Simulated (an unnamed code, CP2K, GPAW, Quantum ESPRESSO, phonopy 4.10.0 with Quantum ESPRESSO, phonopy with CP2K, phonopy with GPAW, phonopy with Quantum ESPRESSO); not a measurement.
# TlIn2 (P6/mmm): modes at Γ in several programs

Aim: the zone-centre modes of TlIn2 (P6/mmm) from the forces on displaced atoms, in more than one program.

Program: Quantum ESPRESSO 7.5. Level of theory: DFT LDA, scalar-relativistic, plane waves, JTH PAW pseudopotentials (first level). Results are calculated unless marked as measured.

The structure was built from a prototype and need not be the compound's stable phase.

### Step 1. The structure

It takes space group P6/mmm (No. 191, hexagonal). The conventional cell has a = 5.584 Å, b = 5.584 Å, c = 3.320 Å, α = 90.00°, β = 90.00°, γ = 120.00°. Nearest to Tl lie 2 Tl at 3.32 Å and 12 In at 3.63 Å. Nearest to In lie 5 In at 3.22 to 3.32 Å and 6 Tl at 3.63 Å. Farther neighbours are not listed.

As a file:

```cif
data_structure
_symmetry_space_group_name_H-M 'P6/mmm'
_symmetry_Int_Tables_number 191
_cell_length_a 5.5841
_cell_length_b 5.5841
_cell_length_c 3.3197
_cell_angle_alpha 90.000
_cell_angle_beta 90.000
_cell_angle_gamma 120.000
_cell_volume 89.65
loop_
_atom_site_label
_atom_site_type_symbol
_atom_site_symmetry_multiplicity
_atom_site_Wyckoff_symbol
_atom_site_fract_x
_atom_site_fract_y
_atom_site_fract_z
_atom_site_occupancy
Tl1 Tl 1 a 0.00000 0.00000 0.00000 1
In1 In 2 d 0.66667 0.33333 0.50000 1
```

### Step 2. A probe with smearing

A cheap run with smearing and empty bands tells whether the crystal has a gap, which sets the smearing width and the k meshes later on.

This step: DFT LDA, scalar-relativistic, plane waves, PAW; PAW set soft_1 (unnamed code).

Input file input.yaml:

```yaml
crystal:
  lattice:
    - [5.58408, 0.0, 0.0]
    - [-2.79204, 4.83595, 0.0]
    - [0.0, 0.0, 3.31969]
  atoms:
    - { symbol: Tl, position: [0.0, 0.0, 0.0] }
    - { symbol: In, position: [0.66666667, 0.33333333, 0.5] }
    - { symbol: In, position: [0.33333333, 0.66666667, 0.5] }
kpoints:
  mp_grid: { grid: [6, 6, 6] }
hamiltonian:
  xc: lda
  pseudopotentials: { kind: paw, paw: { folder: soft_1 }, xc_functional: pbe }
scf:
  occupations: { method: gaussian, width: 0.1 }
output:
  forces: true
  stress: true
  eigenvalues: true
```

Started as:

```sh
$ dft run input.yaml --threads 4 --pin off --max-ram 9216MiB --backend cpu --events-out ev --progress --plain --runs-dir out
```

Numbers of over 12 decimals in the logs are rounded to 6 here.

Log:

```text
Engine: dft, aarch64-unknown-linux-gnu
Pseudopotentials: kind: paw
Pseudopotential: Tl, paw, valence charge 13, recommended cutoff 420 eV (normal), soft_1/Tl.paw
Pseudopotential: In, paw, valence charge 13, recommended cutoff 420 eV (normal), soft_1/In.paw
Functional definition: SPW92
  exchange = slater_x
  correlation = pw_c
Crystal: 3 atoms, lattice volume = 89.646 Å³
Basis set: ecut = 420 eV, 1763 PW (Γ)
Bands: 24, of which v1, the nominal top of the filled ones, is band 20 counted from 1 (19 counted from 0)
Symmetry: 24 space group operations
Space group: P6/mmm (ITA 191), of the structure as read, at distance tolerance 4.5e-5 Å
k-points: 28 of 216
Non-local potential: Tl, projectors of the file, l = 0: 2, l = 1: 2, l = 2: 2, l = 3: 1
Non-local potential: In, projectors of the file, l = 0: 2, l = 1: 2, l = 2: 2, l = 3: 1
[...]
E_core_change = 0.427628  (= ΣΔE_core)
  E_smearing   = -0.006685  (= −TS)
  E_closure    = -0.000000  (closes the sum)
  Σ components = -22062.433797   (vs F -22062.433797, Δ=0.00e0)
--- Forces (eV/Å), atoms counted from 1 ---
  atom   1  Tl    -0.00000000     0.00000000     0.00000000
  atom   2  In     0.00000000     0.00000000     0.00000000
  atom   3  In    -0.00000000    -0.00000000     0.00000000
  max |Σ_I F_I| component: 4.63e-18 eV/Å
--- Stress (GPa, compression-positive) ---
       -4.783558       0.000000       0.000000
        0.000000      -4.783558       0.000000
        0.000000       0.000000      -4.338672
  P = ⅓ Tr σ = -4.6353 GPa (-46.353 kbar)
--- Band table (eV; the first three rows and the last of 28) ---
  k-point 0: bands = [... 16 lower, 4.5343, 5.5683, 7.9533, 7.9533, 8.0089, 8.0089, 13.6999, 17.2744]
  k-point 1: bands = [... 16 lower, 4.7712, 5.9291, 8.3043, 8.3043, 8.4782, 8.4782, 10.8487, 15.8354]
  k-point 2: bands = [... 16 lower, 4.9995, 7.0465, 8.0986, 9.2151, 9.2151, 9.7937, 9.7937, 12.1565]
  k-point 27: bands = [... 16 lower, 5.1358, 5.1358, 6.4169, 7.0457, 7.0457, 11.8905, 13.0195, 13.0195]
[key lines of the parts left out:]
SCF converged after 7 iterations
Free energy (F): -22062.433797 eV
Fermi energy:    8.589075 eV
```

The job ended after 1.8 s (4 threads of Arm Neoverse V1, shared host; peak memory 0.37 GiB; 4.4 s of CPU time).

Numbers from this step:

- pressure: -4.635 GPa
- volume per atom: 29.88 Å³
- gap on the k-mesh: 0 eV

No gap opens on this mesh, so smearing is kept; the start stands at -4.6 GPa.

### Step 3. The level's own cell, Quantum ESPRESSO LDA

A level has its own equilibrium cell, which is sought here; levels that aren't relaxed below take the first one's cell. Plane waves with JTH PAW potentials: the basis doesn't move with the atoms and converges with the cutoff.

This step: DFT LDA, scalar-relativistic, plane waves, JTH PAW pseudopotentials (Quantum ESPRESSO 7.5).

Input file relax.py:

```python
import os
import numpy as np
from ase.io import read, write
from ase.calculators.espresso import Espresso, EspressoProfile
from ase.constraints import FixSymmetry
from ase.optimize import BFGS
from ase.filters import FrechetCellFilter

def calculator(label):
    return Espresso(profile=EspressoProfile(command='mpirun -n 4 pw.x -nk 4', pseudo_dir=os.path.abspath('pseudo')), directory=label,
                    pseudopotentials={'Tl': 'Tl.upf', 'In': 'In.upf'}, kpts=(9, 9, 12),
                    input_data=dict(ecutwfc=54.0, ecutrho=270.0, occupations='smearing', smearing='fd', degauss=0.00735, conv_thr=1e-10,
                                    mixing_beta=0.7, electron_maxstep=200, tprnfor=True, tstress=True, disk_io='none'))

atoms = read('POSCAR')
atoms.set_constraint(FixSymmetry(atoms, symprec=1e-3))
atoms.calc = calculator('relax')
opt = BFGS(FrechetCellFilter(atoms), trajectory='relax.traj')
if not opt.run(fmax=0.002, steps=80):
    raise RuntimeError('relaxation not converged')
print('cell', atoms.cell.cellpar().round(4), 'volume per atom', round(atoms.get_volume() / len(atoms), 4))
```

Input file POSCAR:

```
Tl In
 1.0000000000000000
     5.5840800000000002    0.0000000000000000    0.0000000000000000
    -2.7920400000000001    4.8359500000000004    0.0000000000000000
     0.0000000000000000    0.0000000000000000    3.3196900000000000
 Tl  In 
   1   2
Direct
  0.0000000000000000  0.0000000000000000  0.0000000000000000
  0.6666666700000000  0.3333333300000000  0.5000000000000000
  0.3333333299999999  0.6666666700000000  0.5000000000000000
```

Started as:

```sh
$ python relax.py
```

Log:

```text
[banners, grids, parts of the stress and lines that vanish by symmetry left out]
[clock times left out]
Step          Energy          fmax
BFGS:    0   -21981.260941        0.975309
BFGS:    1   -21981.293520        0.913639
BFGS:    2   -21981.401749        0.415289
BFGS:    3   -21981.451846        0.110640
[...]
BFGS:    9   -21981.449015        0.003932
BFGS:   10   -21981.449191        0.001171
cell [  5.308    5.308    3.1351  90.      90.     120.    ] volume per atom 25.4993
```

Step by step:

| step | energy less that of the first step (eV) | volume (Å³) |
| --- | --- | --- |
| 1 | 0.0000 | 89.65 |
| 2 | -0.0326 | 88.44 |
| 3 | -0.1408 | 72.85 |
| 4 | -0.1909 | 77.43 |
| 5 | -0.1885 | 76.57 |
| 6 | -0.1881 | 76.50 |
| 7 | -0.1880 | 76.48 |
| 8 | -0.1878 | 76.42 |
| 9 | -0.1879 | 76.42 |
| 10 | -0.1881 | 76.47 |
| 11 | -0.1882 | 76.50 |

| conventional cell, symmetrised | before | after | change |
| --- | --- | --- | --- |
| a (Å) | 5.584 | 5.308 | -4.9 % |
| b (Å) | 5.584 | 5.308 | -4.9 % |
| c (Å) | 3.320 | 3.135 | -5.6 % |
| volume (Å³/atom) | 29.88 | 25.50 | -14.7 % |

The relaxed structure:

```
CELL_PARAMETERS angstrom
5.30802 0.00000 0.00000
-2.65401 4.59688 0.00000
0.00000 0.00000 3.13511
ATOMIC_POSITIONS crystal
Tl 0.00000 0.00000 0.00000
In 0.66667 0.33333 0.50000
In 0.33333 0.66667 0.50000
```

Worked out from the results:

```
volume per atom : 25.50 Å³
```

The cutoff is raised for this step, since the stress converges more slowly than the forces and a low one would shrink the cell.

### Step 4. Forces on displaced atoms, Quantum ESPRESSO LDA (own cell)

At the zone centre all cells move alike, so single atoms of the unit cell are moved, by 0.02 Å along the few directions that symmetry leaves unlike.

Input file forces.py:

```python
import os
import numpy as np
from ase.io import read, write
from ase.calculators.espresso import Espresso, EspressoProfile
from glob import glob

def calculator(label):
    return Espresso(profile=EspressoProfile(command='mpirun -n 4 pw.x -nk 4', pseudo_dir=os.path.abspath('pseudo')), directory=label,
                    pseudopotentials={'Tl': 'Tl.upf', 'In': 'In.upf'}, kpts=(9, 9, 12),
                    input_data=dict(ecutwfc=40.0, ecutrho=200.0, occupations='smearing', smearing='fd', degauss=0.00735, conv_thr=1e-10,
                                    mixing_beta=0.7, electron_maxstep=200, tprnfor=True, tstress=False, disk_io='none'))

forces = []
for name in sorted(glob('POSCAR-*')):
    atoms = read(name, format='vasp')
    atoms.calc = calculator(name.replace('POSCAR', 'disp'))
    forces.append(atoms.get_forces())
    print(name, 'energy', round(atoms.get_potential_energy(), 6), 'eV  largest force', round(float(abs(forces[-1]).max()), 5), 'eV/A', flush=True)
np.save('forces.npy', np.array(forces))
```

Input file POSCAR:

```
Tl In
 1.0000000000000000
     5.3080208250476506    0.0000000000000000    0.0000000000000000
    -2.6540104125238249    4.5968808783081023    0.0000000000000000
     0.0000000000000000    0.0000000000000000    3.1351138999999986
 Tl  In 
   1   2
Direct
  0.0000000000000000  0.0000000000000000  0.0000000000000000
  0.6666666666666666  0.3333333333333333  0.5000000000000000
  0.3333333333333333  0.6666666666666666  0.5000000000000000
```

Input file displace.py:

```python
import phonopy
from phonopy.interface.calculator import read_crystal_structure, write_supercells_with_displacements

cell, info = read_crystal_structure('POSCAR', interface_mode='vasp')
ph = phonopy.Phonopy(cell, supercell_matrix=[1, 1, 1], primitive_matrix='P')
ph.generate_displacements(distance=0.02)
write_supercells_with_displacements('vasp', ph.supercell, ph.supercells_with_displacements)
ph.save('phonopy_disp.yaml')
print(len(ph.supercells_with_displacements), 'displaced supercells of', len(ph.supercell), 'atoms')
```

Started as:

```sh
$ python displace.py
$ python forces.py
```

Log:

```text
POSCAR-001 energy -21981.376387 eV  largest force 0.03387 eV/A
POSCAR-002 energy -21981.37628 eV  largest force 0.04884 eV/A
```

The largest force components lie between 0.034 and 0.049 eV/Å. The forces are taken at 40 Ry, well under the cutoff of the relaxation, so they carry a larger basis error.

### Step 5. From forces to phonons, Quantum ESPRESSO LDA (own cell)

Forces over shifts give the constants, symmetry fills in the rest, and the drift of the forces is removed so that the acoustic modes vanish at Γ.

Input file phonons.py:

```python
import numpy as np
import phonopy

ph = phonopy.load('phonopy_disp.yaml', produce_fc=False, is_nac=False)
f = np.load('forces.npy')
ph.forces = f - f.mean(axis=1, keepdims=True)
ph.produce_force_constants()
ph.symmetrize_force_constants()
ph.run_qpoints([[0, 0, 0]])
print('THz', np.round(ph.qpoints.frequencies[0], 3))
ph.set_irreps([0, 0, 0], degeneracy_tolerance=0.05)
ph.show_irreps()
```

Started as:

```sh
$ python phonons.py
```

Log:

```text
THz [-0.    -0.     0.     0.336  1.094  2.106  2.106  3.161  3.161]

-------------------------------
  Irreducible representations
-------------------------------
q-point: [0. 0. 0.]
Point group: 6/mmm
Point group at q-point: 6/mmm

Original rotation matrices:

     1         2         3         4         5         6
 --------  --------  --------  --------  --------  --------
  1  0  0  -1  0  0   1 -1  0  -1  1  0   0 -1  0   0  1  0
  0  1  0   0 -1  0   1  0  0  -1  0  0   1 -1  0  -1  1  0
  0  0  1   0  0 -1   0  0  1   0  0 -1   0  0  1   0  0 -1

     7         8         9        10        11        12
 --------  --------  --------  --------  --------  --------
 -1  0  0   1  0  0  -1  1  0   1 -1  0   0  1  0   0 -1  0
  0 -1  0   0  1  0  -1  0  0   1  0  0  -1  1  0   1 -1  0
  0  0  1   0  0 -1   0  0  1   0  0 -1   0  0  1   0  0 -1

    13        14        15        16        17        18
 --------  --------  --------  --------  --------  --------
  0 -1  0   0  1  0  -1  0  0   1  0  0  -1  1  0   1 -1  0
 -1  0  0   1  0  0  -1  1  0   1 -1  0   0  1  0   0 -1  0
  0  0 -1   0  0  1   0  0 -1   0  0  1   0  0 -1   0  0  1

    19        20        21        22        23        24
 --------  --------  --------  --------  --------  --------
  0  1  0   0 -1  0   1  0  0  -1  0  0   1 -1  0  -1  1  0
  1  0  0  -1  0  0   1 -1  0  -1  1  0   0 -1  0   0  1  0
  0  0 -1   0  0  1   0  0 -1   0  0  1   0  0 -1   0  0  1

Transformation matrix:

 1.000  0.000  0.000
 0.000  1.000  0.000
 0.000  0.000  1.000

Rotation matrices after transformation matrix:

     E         i        C6        S3        C3        S6
 --------  --------  --------  --------  --------  --------
  1  0  0  -1  0  0   1 -1  0  -1  1  0   0 -1  0   0  1  0
  0  1  0   0 -1  0   1  0  0  -1  0  0   1 -1  0  -1  1  0
  0  0  1   0  0 -1   0  0  1   0  0 -1   0  0  1   0  0 -1

    C2        sgh       C3        S6        C6        S3
 --------  --------  --------  --------  --------  --------
 -1  0  0   1  0  0  -1  1  0   1 -1  0   0  1  0   0 -1  0
  0 -1  0   0  1  0  -1  0  0   1  0  0  -1  1  0   1 -1  0
  0  0  1   0  0 -1   0  0  1   0  0 -1   0  0  1   0  0 -1

   C2''       sgv       C2'       sgd      C2''       sgv
 --------  --------  --------  --------  --------  --------
  0 -1  0   0  1  0  -1  0  0   1  0  0  -1  1  0   1 -1  0
 -1  0  0   1  0  0  -1  1  0   1 -1  0   0  1  0   0 -1  0
  0  0 -1   0  0  1   0  0 -1   0  0  1   0  0 -1   0  0  1

    C2'       sgd      C2''       sgv       C2'       sgd
 --------  --------  --------  --------  --------  --------
  0  1  0   0 -1  0   1  0  0  -1  0  0   1 -1  0  -1  1  0
  1  0  0  -1  0  0   1 -1  0  -1  1  0   0 -1  0   0  1  0
  0  0 -1   0  0  1   0  0 -1   0  0  1   0  0 -1   0  0  1

Character table:

  1 (  -0.000): Not found. Try adjusting tolerance value in IRREPS.
    ( 3,   0.0) ( 3, 180.0) ( 2,   0.0) ( 2, 180.0) ( 0,   0.0) ( 0,   0.0)
    ( 1, 180.0) ( 1,   0.0) ( 0,   0.0) ( 0,   0.0) ( 2,   0.0) ( 2, 180.0)
    ( 1, 180.0) ( 1,   0.0) ( 1, 180.0) ( 1,   0.0) ( 1, 180.0) ( 1,   0.0)
    ( 1, 180.0) ( 1,   0.0) ( 1, 180.0) ( 1,   0.0) ( 1, 180.0) ( 1,   0.0)

  4 (   0.336): B1g
    ( 1,   0.0) ( 1,   0.0) ( 1, 180.0) ( 1, 180.0) ( 1,   0.0) ( 1,   0.0)
    ( 1, 180.0) ( 1, 180.0) ( 1,   0.0) ( 1,   0.0) ( 1, 180.0) ( 1, 180.0)
    ( 1, 180.0) ( 1, 180.0) ( 1,   0.0) ( 1,   0.0) ( 1, 180.0) ( 1, 180.0)
    ( 1,   0.0) ( 1,   0.0) ( 1, 180.0) ( 1, 180.0) ( 1,   0.0) ( 1,   0.0)

  5 (   1.094): A2u
    ( 1,   0.0) ( 1, 180.0) ( 1,   0.0) ( 1, 180.0) ( 1,   0.0) ( 1, 180.0)
    ( 1,   0.0) ( 1, 180.0) ( 1,   0.0) ( 1, 180.0) ( 1,   0.0) ( 1, 180.0)
    ( 1, 180.0) ( 1,   0.0) ( 1, 180.0) ( 1,   0.0) ( 1, 180.0) ( 1,   0.0)
    ( 1, 180.0) ( 1,   0.0) ( 1, 180.0) ( 1,   0.0) ( 1, 180.0) ( 1,   0.0)

  6 (   2.106): E1u
    ( 2,   0.0) ( 2, 180.0) ( 1,   0.0) ( 1, 180.0) ( 1, 180.0) ( 1,   0.0)
    ( 2, 180.0) ( 2,   0.0) ( 1, 180.0) ( 1,   0.0) ( 1,   0.0) ( 1, 180.0)
    ( 0,   0.0) ( 0,   0.0) ( 0,   0.0) ( 0,   0.0) ( 0,   0.0) ( 0,   0.0)
    ( 0,   0.0) ( 0,   0.0) ( 0,   0.0) ( 0,   0.0) ( 0,   0.0) ( 0,   0.0)

  8 (   3.161): E2g
    ( 2,   0.0) ( 2,   0.0) ( 1, 180.0) ( 1, 180.0) ( 1, 180.0) ( 1, 180.0)
    ( 2,   0.0) ( 2,   0.0) ( 1, 180.0) ( 1, 180.0) ( 1, 180.0) ( 1, 180.0)
    ( 0,   0.0) ( 0,   0.0) ( 0,   0.0) ( 0,   0.0) ( 0,   0.0) ( 0,   0.0)
    ( 0,   0.0) ( 0,   0.0) ( 0,   0.0) ( 0,   0.0) ( 0,   0.0) ( 0,   0.0)
```

Worked out from the results:

| Property | Result |
| --- | --- |
| highest optical zone-centre mode (no LO-TO term) | 105.5 cm⁻¹ |
| lowest optical zone-centre mode | 11.19 cm⁻¹ |

No LO-TO term; unit eigenvectors of the mass-weighted matrix. The modes at Γ (shares of kinetic energy by element, %):

| mode | frequency (cm⁻¹) | Tl % | In % |
| --- | --- | --- | --- |
| 1 | 0.0 | 47 | 53 |
| 2 | 0.0 | 47 | 53 |
| 3 | 0.0 | 47 | 53 |
| 4 | 11.2 | 0 | 100 |
| 5 | 36.5 | 53 | 47 |
| 6 | 70.3 | 53 | 47 |
| 7 | 70.3 | 53 | 47 |
| 8 | 105.5 | 0 | 100 |
| 9 | 105.5 | 0 | 100 |

Displacements in mode 5 (36.5 cm⁻¹), the largest set to 1:
```
Tl1  0.00  0.00  1.00
In2  0.00  0.00 -0.89
In3  0.00  0.00 -0.89
```

Displacements in mode 6 (70.3 cm⁻¹), the largest set to 1:
```
Tl1  0.00  1.00  0.00
In2  0.00 -0.89  0.00
In3  0.00 -0.89  0.00
```

The lowest optical mode at Γ lies at 11 cm⁻¹.

### Step 6. The level's own cell, GPAW LDA

A level has its own equilibrium cell, which is sought here; levels that aren't relaxed below take the first one's cell. Plane waves don't move with the atoms and converge with the cutoff; the PAW setups add fixed atomic parts.

This step: DFT LDA, scalar-relativistic, plane waves, GPAW PAW setups (GPAW 26.7.0).

Input file relax.py:

```python
import os
import numpy as np
from ase.io import read, write
from gpaw import GPAW, PW, FermiDirac
from ase.constraints import FixSymmetry
from ase.optimize import BFGS
from ase.filters import FrechetCellFilter

def calculator(label):
    return GPAW(mode=PW(650), xc='LDA', kpts={'size': (9, 9, 14), 'gamma': True}, occupations=FermiDirac(0.1),
                convergence={'forces': 1e-4, 'density': 1e-7}, maxiter=200, txt=label + '.txt')

atoms = read('POSCAR')
atoms.set_constraint(FixSymmetry(atoms, symprec=1e-3))
atoms.calc = calculator('relax')
opt = BFGS(FrechetCellFilter(atoms), trajectory='relax.traj')
if not opt.run(fmax=0.002, steps=80):
    raise RuntimeError('relaxation not converged')
print('cell', atoms.cell.cellpar().round(4), 'volume per atom', round(atoms.get_volume() / len(atoms), 4))
```

POSCAR is that of step 4.

Started as:

```sh
$ mpirun -n 4 gpaw python relax.py
```

Log:

```text
[clock times left out]
Step          Energy          fmax
BFGS:    0      -10.134830        0.105579
BFGS:    1      -10.135041        0.097730
BFGS:    2      -10.136052        0.025061
BFGS:    3      -10.136081        0.026684
BFGS:    4      -10.136516        0.038174
BFGS:    5      -10.136847        0.032838
BFGS:    6      -10.137047        0.014565
BFGS:    7      -10.137079        0.004240
BFGS:    8      -10.137081        0.000064
cell [  5.281    5.281    3.1943  90.      90.     120.    ] volume per atom 25.7164
cell [  5.281    5.281    3.1943  90.      90.     120.    ] volume per atom 25.7164
cell [  5.281    5.281    3.1943  90.      90.     120.    ] volume per atom 25.7164
cell [  5.281    5.281    3.1943  90.      90.     120.    ] volume per atom 25.7164
```

The steps of the relaxation:

| step | energy less that of the first step (eV) | volume (Å³) |
| --- | --- | --- |
| 1 | 0.0000 | 76.50 |
| 2 | -0.0002 | 76.57 |
| 3 | -0.0012 | 77.26 |
| 4 | -0.0013 | 77.28 |
| 5 | -0.0017 | 77.45 |
| 6 | -0.0020 | 77.45 |
| 7 | -0.0022 | 77.29 |
| 8 | -0.0022 | 77.18 |
| 9 | -0.0023 | 77.15 |

| conventional cell, symmetrised | before | after | change |
| --- | --- | --- | --- |
| a (Å) | 5.308 | 5.281 | -0.5 % |
| b (Å) | 5.308 | 5.281 | -0.5 % |
| c (Å) | 3.135 | 3.194 | +1.9 % |
| volume (Å³/atom) | 25.50 | 25.72 | +0.9 % |

Final coordinates:

```
Tl In
1.0
     5.28099    0.00000    0.00000
    -2.64049    4.57347    0.00000
     0.00000    0.00000    3.19426
Tl In
1 2
Direct
  0.00000 0.00000 0.00000
  0.66667 0.33333 0.50000
  0.33333 0.66667 0.50000
```

Numbers from this step:

```
volume per atom : 25.72 Å³
```

Its volume is 0.9 % above that of the first level. The cutoff is raised for this step, since the stress converges more slowly than the forces and a low one would shrink the cell.

### Step 7. Displaced cells, GPAW LDA (own cell)

Input file forces.py:

```python
import os
import numpy as np
from ase.io import read, write
from gpaw import GPAW, PW, FermiDirac
from glob import glob
from ase.parallel import parprint, world

def calculator(label):
    return GPAW(mode=PW(500), xc='LDA', kpts={'size': (9, 9, 14), 'gamma': True}, occupations=FermiDirac(0.1),
                convergence={'forces': 1e-4, 'density': 1e-7}, maxiter=200, txt=label + '.txt')

forces = []
for name in sorted(glob('POSCAR-*')):
    atoms = read(name, format='vasp')
    atoms.calc = calculator(name.replace('POSCAR', 'disp'))
    forces.append(atoms.get_forces())
    parprint(name, 'energy', round(atoms.get_potential_energy(), 6), 'eV  largest force', round(float(abs(forces[-1]).max()), 5), 'eV/A', flush=True)
if world.rank == 0:
    np.save('forces.npy', np.array(forces))
```

Input file POSCAR:

```
Tl In
 1.0000000000000000
     5.2809896784510020    0.0000000000000000    0.0000000000000000
    -2.6404948142255007    4.5734712330957388    0.0000000000000000
     0.0000000000000000    0.0000000000000000    3.1942645999999999
 Tl  In 
   1   2
Direct
  0.0000000000000000  0.0000000000000000  0.0000000000000000
  0.6666666666666666  0.3333333333333333  0.4999999999999999
  0.3333333333333333  0.6666666666666666  0.4999999999999999
```

displace.py is that of step 4.

Started as:

```sh
$ python displace.py
$ mpirun -n 4 gpaw python forces.py
```

Log:

```text
POSCAR-001 energy -10.07132 eV  largest force 0.03349 eV/A
POSCAR-002 energy -10.071224 eV  largest force 0.04837 eV/A
```

Worked out from the results:

```yaml
net_force_left_over_by_displaced_cell: 0, 0 eV/Å
```

The largest force components lie between 0.033 and 0.048 eV/Å.

[end of part 1 of 2]

[Host names and launcher messages were left out of these logs when they were recorded.]

[Logs are printed without paths, hosts, clocks, repeated set-up lines and the standing remarks that a program may print on its own settings, such as how far it seeks lower states.]

[Hosts, paths, dates, database ids (printed as entryN), source tags and the programs' standing remarks are cut or masked in the printed files.]
